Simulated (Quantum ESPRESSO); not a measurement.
# Band extrema and thermoelectric coefficients of GeF2 (invented, fluorite type), part 3 of 7

Aim: where do the bands of GeF2 (invented, fluorite type) have their extrema, how heavy are electrons and holes, and what Seebeck coefficient follows?

Quantum ESPRESSO 7.5; DFT LDA, scalar-relativistic, plane waves, GBRV ultrasoft pseudopotentials.

So far, gap on the ground-state mesh (eV): step 2 (a first look on a coarse mesh) 3.12; step 3 (relaxation) 3.67. The relaxed cell has a = 5.365 Å (conventional setting).

**4. Ground state**

The self-consistent density of the unstrained cell, on which its band runs build.

File scf.in:

```
&CONTROL
  calculation = 'scf'
  prefix      = 'x'
  outdir      = './tmp'
  pseudo_dir  = './pseudo'
  tprnfor     = .true.
  tstress     = .true.
/
&SYSTEM
  ibrav       = 0
  nat         = 3
  ntyp        = 2
  ecutwfc     = 45.0
  ecutrho     = 270.0
  occupations = 'fixed'
  nbnd        = 16
/
&ELECTRONS
  conv_thr         = 1.0d-12
  mixing_beta      = 0.7
  electron_maxstep = 100
/
ATOMIC_SPECIES
 Ge     72.6300  Ge.upf
 F      18.9984  F.upf
CELL_PARAMETERS angstrom
     0.000000000    2.682454657    2.682454657
     2.682454657    0.000000000    2.682454657
     2.682454657    2.682454657    0.000000000
ATOMIC_POSITIONS crystal
 Ge     0.000000000   0.000000000   0.000000000
 F      0.250000000   0.250000000   0.250000000
 F      0.750000000   0.750000000   0.750000000
K_POINTS automatic
 8 8 8 0 0 0
```

Command:

```sh
OMP_NUM_THREADS=1 mpirun -n 4 pw.x -nk 4 -in scf.in > scf.out
```

The log of the run:

```text
[banner, memory and clock lines left out]
Program PWSCF v.7.5

     Message from routine setup:
     using ibrav=0 with symmetry is DISCOURAGED, use correct ibrav instead

     G-vector sticks info

     bravais-lattice index     =            0
     lattice parameter (alat)  =       7.1688  a.u.
     unit-cell volume          =     260.5096 (a.u.)^3
     number of atoms/cell      =            3
     number of atomic types    =            2
     number of electrons       =        28.00
     number of Kohn-Sham states=           16
     kinetic-energy cutoff     =      45.0000  Ry
     charge density cutoff     =     270.0000  Ry
     scf convergence threshold =      1.0E-12
     mixing beta               =       0.7000
     number of iterations used =            8  plain     mixing
     Exchange-correlation=  SLA  PZ   NOGX NOGC
                           (   1   1   0   0   0   0   0)

     celldm(1)=   7.168797  celldm(2)=   0.000000  celldm(3)=   0.000000
     celldm(4)=   0.000000  celldm(5)=   0.000000  celldm(6)=   0.000000

     crystal axes: (cart. coord. in units of alat)
               a(1) = (   0.000000   0.707107   0.707107 )
               a(2) = (   0.707107   0.000000   0.707107 )
               a(3) = (   0.707107   0.707107   0.000000 )

     reciprocal axes: (cart. coord. in units 2 pi/alat)
               b(1) = ( -0.707107  0.707107  0.707107 )
               b(2) = (  0.707107 -0.707107  0.707107 )
               b(3) = (  0.707107  0.707107 -0.707107 )

     PseudoPot. # 1 for Ge read from file:
     ./pseudo/Ge.upf
     Pseudo is Ultrasoft + core correction, Zval = 14.0
     Using radial grid of  873 points,  6 beta functions with:
                l(1) =   0
                l(2) =   0
                l(3) =   1
                l(4) =   1
                l(5) =   2
                l(6) =   2
     Q(r) pseudized with  8 coefficients,  rinner =    1.400   1.400   1.400
                                                       1.400   1.400

     PseudoPot. # 2 for F  read from file:
     ./pseudo/F.upf
     Pseudo is Ultrasoft, Zval =  7.0
     Using radial grid of  799 points,  4 beta functions with:
                l(1) =   0
                l(2) =   0
                l(3) =   1
                l(4) =   1
     Q(r) pseudized with  8 coefficients,  rinner =    0.950   0.950   0.950

     atomic species   valence    mass     pseudopotential
     Ge               14.00    72.63000     Ge( 1.00)
     F                 7.00    18.99840     F ( 1.00)

     48 Sym. Ops., with inversion, found

   Cartesian axes

     site n.     atom                  positions (alat units)
         1        Ge     tau(   1) = (   0.0000000   0.0000000   0.0000000  )
         2        F      tau(   2) = (   0.3535534   0.3535534   0.3535534  )
         3        F      tau(   3) = (   1.0606602   1.0606602   1.0606602  )

     number of k points=    29
                       cart. coord. in units 2pi/alat
        k(    1) = (   0.0000000   0.0000000   0.0000000), wk =   0.0039062
        k(    2) = (   0.0883883   0.0883883  -0.0883883), wk =   0.0312500
        k(    3) = (   0.1767767   0.1767767  -0.1767767), wk =   0.0312500
        k(    4) = (   0.2651650   0.2651650  -0.2651650), wk =   0.0312500
        k(    5) = (  -0.3535534  -0.3535534   0.3535534), wk =   0.0156250
        k(    6) = (   0.1767767   0.0000000   0.0000000), wk =   0.0234375
        k(    7) = (   0.2651650   0.0883883  -0.0883883), wk =   0.0937500
        k(    8) = (   0.3535534   0.1767767  -0.1767767), wk =   0.0937500
        k(    9) = (  -0.2651650  -0.4419417   0.4419417), wk =   0.0937500
        k(   10) = (  -0.1767767  -0.3535534   0.3535534), wk =   0.0937500
        k(   11) = (  -0.0883883  -0.2651650   0.2651650), wk =   0.0937500
        k(   12) = (   0.0000000  -0.1767767   0.1767767), wk =   0.0468750
        k(   13) = (   0.3535534   0.0000000   0.0000000), wk =   0.0234375
        k(   14) = (   0.4419417   0.0883883  -0.0883883), wk =   0.0937500
        k(   15) = (  -0.1767767  -0.5303301   0.5303301), wk =   0.0937500
        k(   16) = (  -0.0883883  -0.4419417   0.4419417), wk =   0.0937500
[...]
k(   22) = (   0.3535534   0.1767767   0.0000000), wk =   0.0937500
        k(   23) = (  -0.2651650  -0.4419417   0.6187184), wk =   0.1875000
        k(   24) = (  -0.1767767  -0.3535534   0.5303301), wk =   0.0937500
        k(   25) = (  -0.1767767  -0.5303301   0.7071068), wk =   0.0937500
        k(   26) = (  -0.0883883  -0.4419417   0.6187184), wk =   0.1875000
        k(   27) = (   0.0000000  -0.3535534   0.5303301), wk =   0.0937500
        k(   28) = (  -0.7071068   0.1767767  -0.0000000), wk =   0.0468750
        k(   29) = (  -0.7071068   0.3535534   0.0000000), wk =   0.0234375

     Dense  grid:    19579 G-vectors     FFT dimensions: (  40,  40,  40)

     Smooth grid:    10777 G-vectors     FFT dimensions: (  32,  32,  32)

     Initial potential from superposition of free atoms

     starting charge      27.9993, renormalised to      28.0000
     Starting wfcs are   17 randomized atomic wfcs

     per-process dynamical memory:    21.7 Mb

     Self-consistent Calculation

     iteration #  1     ecut=    45.00 Ry     beta= 0.70
     Davidson diagonalization with overlap
     ethr =  1.00E-02,  avg # of iterations =  2.0

     total energy              =    -310.12470815 Ry
     estimated scf accuracy    <       0.35786199 Ry

     iteration #  2     ecut=    45.00 Ry     beta= 0.70
     Davidson diagonalization with overlap
     ethr =  1.28E-03,  avg # of iterations =  3.7

     total energy              =    -310.18753776 Ry
     estimated scf accuracy    <       0.57936609 Ry

     iteration #  3     ecut=    45.00 Ry     beta= 0.70
     Davidson diagonalization with overlap
     ethr =  1.28E-03,  avg # of iterations =  2.8

     total energy              =    -310.30259232 Ry
     estimated scf accuracy    <       0.00158282 Ry

     iteration #  4     ecut=    45.00 Ry     beta= 0.70
     Davidson diagonalization with overlap
     ethr =  5.65E-06,  avg # of iterations =  3.1

     total energy              =    -310.30304385 Ry
     estimated scf accuracy    <       0.00030593 Ry

     iteration #  5     ecut=    45.00 Ry     beta= 0.70
     Davidson diagonalization with overlap
     ethr =  1.09E-06,  avg # of iterations =  1.8

     total energy              =    -310.30302618 Ry
     estimated scf accuracy    <       0.00006314 Ry

     iteration #  6     ecut=    45.00 Ry     beta= 0.70
     Davidson diagonalization with overlap
     ethr =  2.25E-07,  avg # of iterations =  2.9

     total energy              =    -310.30304398 Ry
     estimated scf accuracy    <       0.00001799 Ry

     iteration #  7     ecut=    45.00 Ry     beta= 0.70
     Davidson diagonalization with overlap
     ethr =  6.42E-08,  avg # of iterations =  2.0

     total energy              =    -310.30304453 Ry
     estimated scf accuracy    <       0.00000170 Ry

     iteration #  8     ecut=    45.00 Ry     beta= 0.70
     Davidson diagonalization with overlap
     ethr =  6.06E-09,  avg # of iterations =  2.9

     total energy              =    -310.30304507 Ry
     estimated scf accuracy    <       0.00000020 Ry

     iteration #  9     ecut=    45.00 Ry     beta= 0.70
     Davidson diagonalization with overlap
     ethr =  7.09E-10,  avg # of iterations =  2.0

     total energy              =    -310.30304510 Ry
     estimated scf accuracy    <          7.7E-09 Ry

     iteration # 10     ecut=    45.00 Ry     beta= 0.70
     Davidson diagonalization with overlap
     ethr =  2.77E-11,  avg # of iterations =  3.2

     total energy              =    -310.30304510 Ry
     estimated scf accuracy    <          3.5E-11 Ry

     iteration # 11     ecut=    45.00 Ry     beta= 0.70
     Davidson diagonalization with overlap
     ethr =  1.25E-13,  avg # of iterations =  4.0

     total energy              =    -310.30304510 Ry
     estimated scf accuracy    <          2.0E-10 Ry

     iteration # 12     ecut=    45.00 Ry     beta= 0.70
     Davidson diagonalization with overlap
     ethr =  1.25E-13,  avg # of iterations =  3.1

     total energy              =    -310.30304510 Ry
     estimated scf accuracy    <          6.4E-12 Ry

     iteration # 13     ecut=    45.00 Ry     beta= 0.70
     Davidson diagonalization with overlap
     ethr =  1.00E-13,  avg # of iterations =  1.0

     total energy              =    -310.30304510 Ry
     estimated scf accuracy    <          2.3E-12 Ry

     iteration # 14     ecut=    45.00 Ry     beta= 0.70
     Davidson diagonalization with overlap
     ethr =  1.00E-13,  avg # of iterations =  1.0

     End of self-consistent calculation

          k = 0.0000 0.0000 0.0000 (  1363 PWs)   bands (ev):

   -18.0603 -18.0603 -18.0603 -18.0462 -18.0462 -17.1517 -15.8031   0.7206
     1.0925   1.0925   1.0925   2.2588   2.2588   2.2588  10.6544  10.6544

          k = 0.0884 0.0884-0.0884 (  1333 PWs)   bands (ev):

   -18.0742 -18.0590 -18.0590 -18.0461 -18.0461 -17.0896 -15.8250   0.0248
     1.0214   1.0872   1.0872   2.1848   2.1848   3.0610  10.3779  10.8307

          k = 0.1768 0.1768-0.1768 (  1332 PWs)   bands (ev):

   -18.1123 -18.0569 -18.0569 -18.0454 -18.0454 -16.9075 -15.9063  -0.9163
     0.8984   1.0891   1.0891   1.9953   1.9953   4.1906  10.0525  11.2701

          k = 0.2652 0.2652-0.2652 (  1329 PWs)   bands (ev):

   -18.1539 -18.0559 -18.0559 -18.0435 -18.0435 -16.6384 -16.0712  -1.5619
     0.7638   1.1237   1.1237   1.7782   1.7782   5.0042  10.0443  11.7327

          k =-0.3536-0.3536 0.3536 (  1350 PWs)   bands (ev):

   -18.1718 -18.0559 -18.0559 -18.0424 -18.0424 -16.3986 -16.2674  -1.7889
     0.7044   1.1573   1.1573   1.6703   1.6703   5.2943  10.1162  11.9321

          k = 0.1768 0.0000 0.0000 (  1323 PWs)   bands (ev):

   -18.0795 -18.0579 -18.0579 -18.0470 -18.0454 -17.0724 -15.8285  -0.1670
     0.8639   0.8639   1.3430   2.3553   2.3553   3.0158  10.1084  10.9814

          k = 0.2652 0.0884-0.0884 (  1334 PWs)   bands (ev):

   -18.1055 -18.0595 -18.0555 -18.0475 -18.0445 -16.9381 -15.8800  -0.9518
     0.6907   0.7031   1.5619   2.1514   2.3548   3.9159   9.7941  11.2968

          k = 0.3536 0.1768-0.1768 (  1327 PWs)   bands (ev):

   -18.1399 -18.0647 -18.0541 -18.0470 -18.0430 -16.7044 -16.0059  -1.6319
     0.5278   0.6654   1.6327   1.9208   2.2194   4.7955   9.8907  11.5741

          k =-0.2652-0.4419 0.4419 (  1329 PWs)   bands (ev):

[...]
k =-0.1768-0.3536 0.3536 (  1326 PWs)   bands (ev):

[...]
k =-0.0884-0.2652 0.2652 (  1338 PWs)   bands (ev):

[...]
k = 0.0000-0.1768 0.1768 (  1349 PWs)   bands (ev):

[...]
k = 0.3536 0.0000 0.0000 (  1331 PWs)   bands (ev):

[...]
k = 0.4419 0.0884-0.0884 (  1317 PWs)   bands (ev):

[...]
k =-0.1768-0.5303 0.5303 (  1318 PWs)   bands (ev):

[...]
k =-0.0884-0.4419 0.4419 (  1326 PWs)   bands (ev):

[...]
k = 0.0000-0.3536 0.3536 (  1320 PWs)   bands (ev):

[...]
k = 0.5303-0.0000 0.0000 (  1323 PWs)   bands (ev):

[...]
k =-0.0884-0.6187 0.6187 (  1324 PWs)   bands (ev):

[...]
k = 0.0000-0.5303 0.5303 (  1334 PWs)   bands (ev):

[...]
k =-0.7071 0.0000 0.0000 (  1338 PWs)   bands (ev):

[...]
k = 0.3536 0.1768 0.0000 (  1330 PWs)   bands (ev):

[...]
k =-0.2652-0.4419 0.6187 (  1328 PWs)   bands (ev):

[...]
k =-0.1768-0.3536 0.5303 (  1324 PWs)   bands (ev):

[...]
k =-0.1768-0.5303 0.7071 (  1330 PWs)   bands (ev):

[...]
k =-0.0884-0.4419 0.6187 (  1318 PWs)   bands (ev):

   -18.1532 -18.1003 -18.0493 -18.0463 -18.0433 -16.3855 -16.1602  -2.5788
    -0.3273   0.5969   1.6501   2.7076   2.8130   5.2191  10.2184  11.4583

          k = 0.0000-0.3536 0.5303 (  1330 PWs)   bands (ev):

   -18.1285 -18.1224 -18.0484 -18.0473 -18.0446 -16.3543 -16.2099  -2.4535
    -0.2541   0.9848   1.1831   2.5027   2.8291   5.2424  10.6604  11.0478

          k =-0.7071 0.1768-0.0000 (  1318 PWs)   bands (ev):

   -18.1784 -18.0726 -18.0508 -18.0443 -18.0424 -16.4779 -16.0502  -2.7442
    -0.3238   0.2037   2.2161   2.8000   2.9498   5.0964   9.5748  12.0824

          k =-0.7071 0.3536 0.0000 (  1316 PWs)   bands (ev):

   -18.1306 -18.1306 -18.0493 -18.0443 -18.0439 -16.2627 -16.2627  -2.6636
    -0.5072   1.1178   1.1178   2.8639   2.8845   5.2692  10.8373  10.8373

     highest occupied, lowest unoccupied level (ev):     5.2943    8.9620

!    total energy              =    -310.30304510 Ry
     estimated scf accuracy    <          5.2E-13 Ry

     The total energy is the sum of the following terms:
     one-electron contribution =    -164.88531552 Ry
     hartree contribution      =     104.54225558 Ry
     xc contribution           =     -75.46149902 Ry
     ewald contribution        =    -174.49848614 Ry

     convergence has been achieved in  14 iterations

     Forces acting on atoms (cartesian axes, Ry/au):

     atom    1 type  1   force =     0.00000000   -0.00000000    0.00000000
     atom    2 type  2   force =     0.00000000    0.00000000    0.00000000
     atom    3 type  2   force =     0.00000000   -0.00000000   -0.00000000

     Total force =     0.000000     Total SCF correction =     0.000000

     Computing stress (Cartesian axis) and pressure

          total   stress  (Ry/bohr**3)                   (kbar)     P=        7.99
   0.00005433   0.00000000   0.00000000            7.99        0.00        0.00
   0.00000000   0.00005433  -0.00000000            0.00        7.99       -0.00
  -0.00000000   0.00000000   0.00005433           -0.00        0.00        7.99

     XML data file, charge density, pseudopotentials, collected wavefunctions
```

Wall time 4.3 s (4 MPI ranks of Arm Neoverse V1, shared host); peak memory 0.08 GiB.

At this level the gap is 3.67 eV on the k-mesh of the self-consistent run, which can miss the band edges.

[end of part 3 of 7]

[Launcher and loader lines and one remark on files are left out of these logs.]

[Logs are printed without paths, hosts, clocks, repeated set-up lines and the standing remarks that a program may print on its own settings, such as how far it seeks lower states.]

[Hosts, paths, dates, database ids (printed as entryN), source tags and the programs' standing remarks are cut or masked in the printed files.]
